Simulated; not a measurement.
## What MgBe2 (built on the sites of a database entry of Ba2Cd) distorts into

Wanted: the energy along a soft mode of MgBe2 (built on the sites of a database entry of Ba2Cd) and the structure at the end.

Method: DFT PBEsol, scalar-relativistic, plane waves, PAW.

This is a report of a sequence of runs, with most program output left out.

The structure was built from a prototype and need not be the compound's stable phase.

## Step 1: The starting structure

It takes space group I4/mmm (No. 139, tetragonal). Conventional cell: a = 2.774 Å, b = 2.774 Å, c = 9.422 Å, α = 90.00°, β = 90.00°, γ = 90.00°. Nearest to Be lie 8 Be at 2.19 to 2.77 Å and 5 Mg at 2.71 to 2.84 Å. Mg has 10 Be at 2.71 to 2.84 Å and 4 Mg at 2.77 Å nearest. Farther neighbours are not listed.

## Step 2: Response at finite wavevector

The cell comes from relaxations at this level that are not shown. Stability and thermal properties need the whole zone. Linear response on a 2×2×2 q mesh gives force constants as far as a supercell of that size would.

The input, input.yaml:

```yaml
crystal:
  lattice:
    - [-1.3868309658, 1.3868309658, 4.7111559481]
    - [1.3868309658, -1.3868309658, 4.7111559481]
    - [1.3868309658, 1.3868309658, -4.7111559481]
  atoms:
    - { symbol: Be, position: [0.3015106231, 0.3015106231, 0.0] }
    - { symbol: Be, position: [0.6984893769, 0.6984893769, 0.0] }
    - { symbol: Mg, position: [0.0, 0.0, 0.0] }
kpoints:
  mp_grid: { grid: [20, 20, 20] }
hamiltonian:
  xc: pbesol
scf:
  occupations: { method: methfessel_paxton, width: 0.15 }
output:
  eigenvalues: true
phonons:
  method: dfpt
  qmesh: [2, 2, 2]
  temperatures: { t_max: 1000, t_step: 50 }
  qpath:
    path:
      - [[0.0, 0.0, 0.0], [0.0, 0.0, 0.5], [0.25, 0.25, 0.25], [0.0, 0.5, 0.0], [0.0, 0.0, 0.0], [0.5, 0.5, -0.5], [0.27166367, 0.72833633, -0.27166367]]
      - [[-0.27166367, 0.27166367, 0.27166367], [0.0, 0.0, 0.0]]
      - [[0.0, 0.0, 0.5], [-0.04332735, 0.04332735, 0.5]]
      - [[0.5, 0.5, -0.04332735], [0.5, 0.5, -0.5]]
    npoints: 10
```

The run is started by

```
dft run input.yaml --threads 4 --pin off --max-ram 7168MiB --backend cpu --events-out ev --progress --plain --runs-dir out
```

Elapsed: 5.4 min, on 4 threads of Arm Neoverse V2, shared host; peak memory 2.2 GiB; 21 min of CPU time.

Numbers from this step:

* volume per atom: 12.08 Å³
* gap on the k-mesh: 0 eV
* sum-rule residual before enforcement: 1.19e-4 eV/Å²
* lowest frequency on the path: -205.1 cm⁻¹
* point group: 4/mmm
* highest frequency on the path or at a solved wavevector: 567.2 cm⁻¹
* highest optical mode at the zone centre (no LO-TO term): 562.2 cm⁻¹
* lowest optical zone-centre mode: 269.1 cm⁻¹
* lowest mode on the q mesh (acoustic modes at Γ apart): -205.2 cm⁻¹

Frequencies (cm⁻¹) solved at each irreducible wavevector; negative means imaginary. Frequencies by wavevector, by row:

| q in reciprocal lattice units | star | mode 1 | mode 2 | mode 3 | mode 4 | mode 5 | mode 6 | mode 7 | mode 8 | mode 9 |
| --- | --- | --- | --- | --- | --- | --- | --- | --- | --- | --- |
| 0 0 0 | 1 | 0 | 0 | 0 | 269.1 | 269.1 | 357.9 | 497.4 | 562.2 | 562.2 |
| 0 0 -0.5 | 2 | -205.2 | -194.6 | 202.9 | 350.5 | 365.6 | 394.8 | 406.5 | 522.1 | 528 |
| 0 -0.5 0 | 4 | -71.1 | 134.6 | 183.1 | 236.6 | 365.7 | 470.2 | 479.2 | 489 | 495.8 |
| -0.5 -0.5 -0.5 | 1 | 168.9 | 168.9 | 218.4 | 218.4 | 224.7 | 267.1 | 402.5 | 567.2 | 567.2 |

Interpolated from a 2×2×2 q mesh, rough between the solved points. The phonon branches at the labelled points (cm⁻¹):

| point | branch 1 | branch 2 | branch 3 | branch 4 | branch 5 | branch 6 | branch 7 | branch 8 | branch 9 |
| --- | --- | --- | --- | --- | --- | --- | --- | --- | --- |
| Γ | 0 | 0 | 0 | 269 | 269 | 358 | 498 | 562 | 562 |
| halfway | 44 | 186 | 250 | 268 | 301 | 342 | 464 | 510 | 550 |
| X | -205 | -195 | 203 | 350 | 366 | 395 | 406 | 522 | 528 |
| halfway | -204 | -196 | 203 | 353 | 363 | 394 | 407 | 523 | 527 |
| P | -200 | -200 | 203 | 358 | 358 | 394 | 407 | 525 | 525 |
| halfway | -91 | 89 | 225 | 277 | 337 | 395 | 429 | 524 | 525 |
| N | -71 | 135 | 183 | 237 | 366 | 470 | 479 | 489 | 496 |
| halfway | 99 | 133 | 181 | 269 | 310 | 339 | 491 | 522 | 552 |
| Γ | 0 | 0 | 0 | 269 | 269 | 358 | 498 | 562 | 562 |
| halfway | 104 | 104 | 119 | 252 | 252 | 331 | 454 | 565 | 565 |
| M | 169 | 169 | 218 | 218 | 225 | 267 | 402 | 567 | 567 |
| halfway | -75 | 156 | 206 | 268 | 318 | 325 | 432 | 528 | 555 |
| S | -102 | 136 | 176 | 249 | 370 | 469 | 470 | 490 | 498 |
| jump to S0 | -102 | 136 | 176 | 249 | 370 | 469 | 470 | 490 | 498 |
| halfway | 132 | 139 | 161 | 286 | 292 | 351 | 500 | 516 | 550 |
| Γ | 0 | 0 | 0 | 269 | 269 | 358 | 498 | 562 | 562 |
| jump to X | -205 | -195 | 203 | 350 | 366 | 395 | 406 | 522 | 528 |
| halfway | -204 | -191 | 203 | 350 | 364 | 394 | 407 | 522 | 528 |
| R | -200 | -179 | 203 | 348 | 360 | 391 | 409 | 522 | 529 |
| jump to G′ | -200 | -179 | 203 | 348 | 360 | 391 | 409 | 522 | 529 |
| halfway | 130 | 184 | 211 | 261 | 304 | 321 | 469 | 476 | 559 |
| M | 169 | 169 | 218 | 218 | 225 | 267 | 402 | 567 | 567 |

Symmetry leaves 4 wavevectors to solve. The lowest mode among them, the acoustic zeros apart, lies at q = (0, 0, -0.5) and is imaginary, 205.2i cm⁻¹, so the energy falls along it.

## Step 3: The mode frozen in, largest atomic shift 0 Å

The mode followed lies at q = (0, 0, -0.5) with frequency 194.6i cm⁻¹, one of the unstable modes though not the softest. At small amplitude the distorted cell has space group no. 63 by a symmetry search on the positions. The undistorted cell that holds it gives the zero of energy on the same k mesh.

System of this step: MgBe2 (built on the sites of a database entry of Ba2Cd). It takes space group I4/mmm (No. 139, tetragonal). Conventional cell: a = 2.774 Å, b = 2.774 Å, c = 9.422 Å, α = 90.00°, β = 90.00°, γ = 90.00°. Nearest to Be lie 8 Be at 2.19 to 2.77 Å and 5 Mg at 2.71 to 2.84 Å. Nearest to Mg lie 10 Be at 2.71 to 2.84 Å and 4 Mg at 2.77 Å. Farther neighbours are not listed.

The input, input.yaml:

```yaml
crystal:
  lattice:
    - [2.7736619316, 2.7736619316, 0.0]
    - [-2.7736619316, 2.7736619316, 0.0]
    - [-1.3868309658, 1.3868309658, 4.7111559481]
  atoms:
    - { symbol: Be, position: [0.5, 0.1984893769, 0.6030212463] }
    - { symbol: Be, position: [0.0, 0.6984893769, 0.6030212463] }
    - { symbol: Be, position: [0.5, 0.8015106231, 0.3969787537] }
    - { symbol: Be, position: [0.0, 0.3015106231, 0.3969787537] }
    - { symbol: Mg, position: [0.5, 0.5, 0.0] }
    - { symbol: Mg, position: [0.0, 0.0, 0.0] }
kpoints:
  mp_grid: { grid: [8, 8, 8] }
hamiltonian:
  xc: pbesol
scf:
  occupations: { method: methfessel_paxton, width: 0.15 }
output:
  forces: true
  stress: true
  eigenvalues: true
```

Elapsed: 1.8 s, on 4 threads; peak memory 0.41 GiB.

Numbers from this step:

- pressure: -0.03316 GPa
- energy from the undistorted cell: 0 meV/atom

The run ends at a pressure of -0.03 GPa, with forces up to 0.0021 eV/Å.

## Step 4: The mode frozen in, largest atomic shift 0.32 Å

The atoms are moved along the unstable eigenvector, the largest shift by 0.32 Å, with the cell fixed.

input.yaml, the sections that differ from step 3:

```yaml
crystal:
  lattice:
    - [2.7736619316, 2.7736619316, 0.0]
    - [-2.7736619316, 2.7736619316, 0.0]
    - [-1.3868309658, 1.3868309658, 4.7111559481]
  atoms:
    - { symbol: Be, position: [0.5, 0.1169097988, 0.6030212463] }
    - { symbol: Be, position: [0.0, 0.7800689549, 0.6030212463] }
    - { symbol: Be, position: [0.5, 0.7199310451, 0.3969787537] }
    - { symbol: Be, position: [0.0, 0.3830902012, 0.3969787537] }
    - { symbol: Mg, position: [0.5, 0.4899715405, 0.0] }
    - { symbol: Mg, position: [0.0, 0.0100284595, 0.0] }
# kpoints, hamiltonian, scf, output: as in step 3
```

It took 1.9 s on 4 threads; peak memory 0.41 GiB; 7.2 s of CPU time.

Numbers from this step:

| Property | Result |
| --- | --- |
| pressure | 1.305 GPa |
| energy from the undistorted cell | -16.03 meV/atom |

The energy, extrapolated to zero smearing, is -16.03 meV/atom against the undistorted cell.

The run ends at a pressure of 1.31 GPa, with forces up to 0.52 eV/Å.

## Step 5: Energy along the mode, all amplitudes (two of the runs are shown above)

An imaginary frequency means negative curvature, so the energy should fall and then rise again as anharmonic terms take over.

Numbers from this step:

| Property | Result |
| --- | --- |
| depth at the lowest point sampled | 16.03 meV/atom |
| largest atomic shift at that point | 0.32 Å |

The energy from the parent by largest atomic shift:

```csv
largest atomic shift (Å),energy from the parent (meV/atom)
0.000,0
0.040,-0.648
0.080,-2.49
0.140,-6.68
0.220,-12.2
0.320,-16.0
0.450,11.7
```

Displacement at unit largest shift by atom:

```csv
atom,x (Å),y (Å),z (Å),size
Be1,0.707,-0.707,0.000,1.000
Be2,-0.707,0.707,0.000,1.000
Be3,0.707,-0.707,0.000,1.000
Be4,-0.707,0.707,0.000,1.000
Mg5,0.087,-0.087,0.000,0.123
Mg6,-0.087,0.087,0.000,0.123
```

The lowest of the steps tried is at 0.32 Å, 16.0 meV/atom below the parent; the bottom of the well need not coincide with a step.

## Step 6: Relaxing from the distorted cell

Starting from the lowest point found, all atoms and the cell are let go, so that strain and other modes of the same symmetry can join in.

Edit input.yaml of step 4 so:

```diff
@@ -22 +22,6 @@
   eigenvalues: true
+relax:
+  adjacent_minimum: "off"
+  f_tol: 0.002
+  max_steps: 120
+  cell: { stress_tol: 0.03 }
```

The job ended after 23 s (4 threads; peak memory 0.45 GiB; 88 s of CPU time).

Step by step:

```
step  energy less that of the first step (eV)  largest force component (eV/Å)  pressure (GPa)  volume (Å³)
   1                                   0.0000                          0.5150            1.31        72.49
   2                                  -0.3693                          0.3693            0.19        73.27
   3                                  -0.6938                          0.1568            0.07        73.52
   4                                  -0.7376                          0.2228            0.27        74.43
   5                                  -0.7498                          0.0706           -0.05        74.26
   6                                  -0.7519                          0.0028           -0.02        74.28
   7                                  -0.7519                          0.0020            0.01        74.24
   8                                  -0.7519                          0.0003            0.00        74.25
  9*                                  -0.7533                          0.0003            0.03        74.25
  10                                  -0.7533                          0.0002            0.00        74.28
 11*                                  -0.7533                          0.0001            0.00        74.28
```

Relaxation steps marked * repeat the geometry before them on a plane-wave basis chosen anew for their cell, so energy and pressure can jump there.

The run keeps the 8 symmetry operations that it works with, so distortions that break them were not tested.

| cell as run | before | after | change |
| --- | --- | --- | --- |
| a (Å) | 3.923 | 3.750 | -4.4 % |
| b (Å) | 3.923 | 4.394 | +12.0 % |
| c (Å) | 5.103 | 5.015 | -1.7 % |
| α (°) | 67.40 | 64.02 | -5.0 % |
| volume (Å³/atom) | 12.08 | 12.38 | +2.5 % |

The atoms that moved most (Å, as changes of fractional coordinates times the final cell):

```csv
atom,dx,dy,dz,length
Be1,0.112,-0.112,-0.194,0.251
Be2,-0.112,0.112,-0.194,0.251
Be3,0.112,-0.112,0.194,0.251
Be4,-0.112,0.112,0.194,0.251
Mg5,-0.013,0.013,0.000,0.018
Mg6,0.013,-0.013,0.000,0.018
```

The relaxed structure:

```cif
data_structure
_symmetry_space_group_name_H-M 'P 1'
_symmetry_Int_Tables_number 1
_cell_length_a 3.7502
_cell_length_b 4.3938
_cell_length_c 5.0146
_cell_angle_alpha 64.017
_cell_angle_beta 90.000
_cell_angle_gamma 90.000
_cell_volume 74.28
loop_
_atom_site_label
_atom_site_type_symbol
_atom_site_fract_x
_atom_site_fract_y
_atom_site_fract_z
_atom_site_occupancy
Be1 Be 0.50000 0.10233 0.55995 1
Be2 Be 0.00000 0.83772 0.55995 1
Be3 Be 0.50000 0.66228 0.44005 1
Be4 Be 0.00000 0.39767 0.44005 1
Mg5 Mg 0.50000 0.49405 0.00000 1
Mg6 Mg 0.00000 0.00595 0.00000 1
```

Numbers from this step:

```
pressure        : 0.004336 GPa
volume per atom : 12.38 Å³
```

The distorted start has space group Cmcm; the relaxation ends in Cmcm.

## Step 7: The new phase in its own primitive cell

The relaxed structure is symmetrised, reduced to its primitive cell and relaxed tightly, as its phonons need.

input.yaml, the sections that differ from step 6:

```yaml
crystal:
  lattice:
    - [4.5077132757, -2.1968917854, 0.0]
    - [4.5077132757, 2.1968917854, 0.0]
    - [0.0, 0.0, 3.7501873065]
  atoms:
    - { symbol: Be, position: [0.087718231, 0.3523318838, 0.25] }
    - { symbol: Be, position: [0.3523318838, 0.087718231, 0.75] }
    - { symbol: Be, position: [0.6476681162, 0.912281769, 0.25] }
    - { symbol: Be, position: [0.912281769, 0.6476681162, 0.75] }
    - { symbol: Mg, position: [0.2559476491, 0.7440523509, 0.25] }
    - { symbol: Mg, position: [0.7440523509, 0.2559476491, 0.75] }
relax:
  adjacent_minimum: "off"
  f_tol: 0.001
  max_steps: 60
  cell: { stress_tol: 0.01 }
# kpoints, hamiltonian, scf, output: as in step 6
```

Wall time 4.9 s (4 threads); peak memory 0.45 GiB; 18 s of CPU time.

Little changed from the start: no atom moved by 0.005 Å and no cell edge by 0.1 %.

This step gave:

```yaml
pressure: 0.004335 GPa
```

The largest force component left is 0.21 meV/Å and the pressure is 0.004 GPa, within the tolerances set. The cell now holds 12.38 Å³/atom.

## Step 8: Modes of the new phase, k-mesh 8×8×8

A relaxed structure may still be a saddle point, so its zone-centre modes are computed. No field response is asked, since the mesh shows no gap.

Edit input.yaml of step 7 so:

```diff
@@ -19,9 +19,4 @@
 output:
-  forces: true
-  stress: true
   eigenvalues: true
-relax:
-  adjacent_minimum: "off"
-  f_tol: 0.001
-  max_steps: 60
-  cell: { stress_tol: 0.01 }
+phonons:
+  method: dfpt
```

It took 39 s on 4 threads; peak memory 1 GiB; 2.5 min of CPU time.

Numbers from this step:

```
sum-rule residual before enforcement                    : 2.29e-5 eV/Å²
point group                                             : mmm
highest optical mode at the zone centre (no LO-TO term) : 639.0 cm⁻¹
lowest optical zone-centre mode                         : 84.6 cm⁻¹
```

Patterns of degenerate modes are one choice out of their space. Modes at Γ, with each element's share of the kinetic energy:

| mode | frequency (cm⁻¹) | symmetry | Be % | Mg % |
| --- | --- | --- | --- | --- |
| 1 | 0.0 | acoustic | 43 | 57 |
| 2 | 0.0 | acoustic | 43 | 57 |
| 3 | 0.0 | acoustic | 43 | 57 |
| 4 | 84.6 | B2u | 65 | 35 |
| 5 | 174.0 | B1g | 21 | 79 |
| 6 | 195.3 | B1u | 57 | 43 |
| 7 | 285.0 | B3g | 0 | 100 |
| 8 | 295.8 | Ag | 29 | 71 |
| 9 | 377.5 | Ag | 72 | 28 |
| 10 | 383.1 | B1g | 82 | 18 |
| 11 | 395.4 | B3u | 61 | 39 |
| 12 | 415.1 | B2u | 93 | 7 |
| 13 | 470.5 | Au | 100 | 0 |
| 14 | 482.9 | B2g | 100 | 0 |
| 15 | 534.3 | B3u | 97 | 3 |
| 16 | 545.5 | B1g | 97 | 3 |
| 17 | 552.9 | Ag | 99 | 1 |
| 18 | 639.0 | B3g | 100 | 0 |

Displacements in mode 4 (84.6 cm⁻¹), the largest set to 1:
```
Be1  0.61 -1.00  0.00
Be2 -0.61 -1.00  0.00
Be3 -0.61 -1.00  0.00
Be4  0.61 -1.00  0.00
Mg5  0.00  0.74  0.00
Mg6  0.00  0.74  0.00
```

Displacements in mode 8 (295.8 cm⁻¹), the largest set to 1:
```
Be1  0.70 -0.26  0.00
Be2  0.70  0.26  0.00
Be3 -0.70 -0.26  0.00
Be4 -0.70  0.26  0.00
Mg5  0.00  1.00  0.00
Mg6  0.00 -1.00  0.00
```

Before it was imposed, the acoustic sum rule was missed by 2.3e-5 eV/Å². Small misses are needed for a sound result but don't prove that mesh and cutoff are converged. The lowest optical mode is real, 84.6 cm⁻¹.

## Step 9: The phases reached

The phases reached along the modes that were followed are set side by side.

Energies are those of the first relaxation, on the mesh of the frozen mode; space group, volume and gap are those of the last relaxation. Phases, by row:

```
             mode frozen in  space group  energy from parent (meV/atom)  volume (Å³/atom)  gap on mesh (eV)  lowest zone-centre optical mode (cm⁻¹)  largest shift (Å)
                     parent       I4/mmm                              0             12.08                 0                                       –                  –
q = (0, 0, -0.5), 205i cm⁻¹         Cmce                         -149.2             12.38                 0                                  -153.3              0.557
q = (0, 0, -0.5), 195i cm⁻¹         Cmcm                         -141.7             12.38                 0                                    84.6              0.552
```

## Step 10: Summary of results

```yaml
unstable_mode_of_the_parent: q = (0, 0, -0.5), 195i cm⁻¹
depth_at_the_lowest_point_sampled: 16.0 meV/atom
largest_atomic_shift_at_that_point: 0.32 Å
space_group_reached_within_0p01_a: Cmcm
energy_gained_over_the_parent_first_relaxation_on_the_mesh_of_the_frozen_mode: 142 meV/atom
volume_per_atom_phase_reached: 12.4 Å³
lowest_optical_zone_centre_mode_phase_reached: 84.6 cm⁻¹
highest_optical_mode_at_the_zone_centre_no_lo_to_term_phase_reached: 639 cm⁻¹
```

Along this mode the structure falls into Cmcm, 142 meV/atom below the parent. At the parent's cell the well is 16.03 meV/atom deep on the steps tried, with its lowest point at a shift of 0.32 Å. Relaxing atoms and cell changes the gain by +125.68 meV/atom against the lowest step (energies at zero smearing). Most of the total comes from this relaxation. The new phase has no imaginary mode at the zone centre of its cell; other wavevectors were not checked. Of the 2 patterns followed to their end from this parent, this one ends 7.47 meV/atom above the lowest, Cmce. Each path keeps the symmetry of its pattern, so a lower phase may lie along a pattern not tried. The q mesh stands for a supercell only 5.5 Å across, so branches between the solved wavevectors are rough. With no gap, or one that is small against the smearing, the frequencies hang on the k mesh and the smearing, most of all near Kohn anomalies. The starting cell was built on a prototype and not taken from a measurement, so the phase need not exist.

[Logs are printed without paths, hosts, clocks, repeated set-up lines and the standing remarks that a program may print on its own settings, such as how far it seeks lower states.]

[Hosts, paths, dates, database ids (printed as entryN), source tags and the programs' standing remarks are cut or masked in the printed files.]
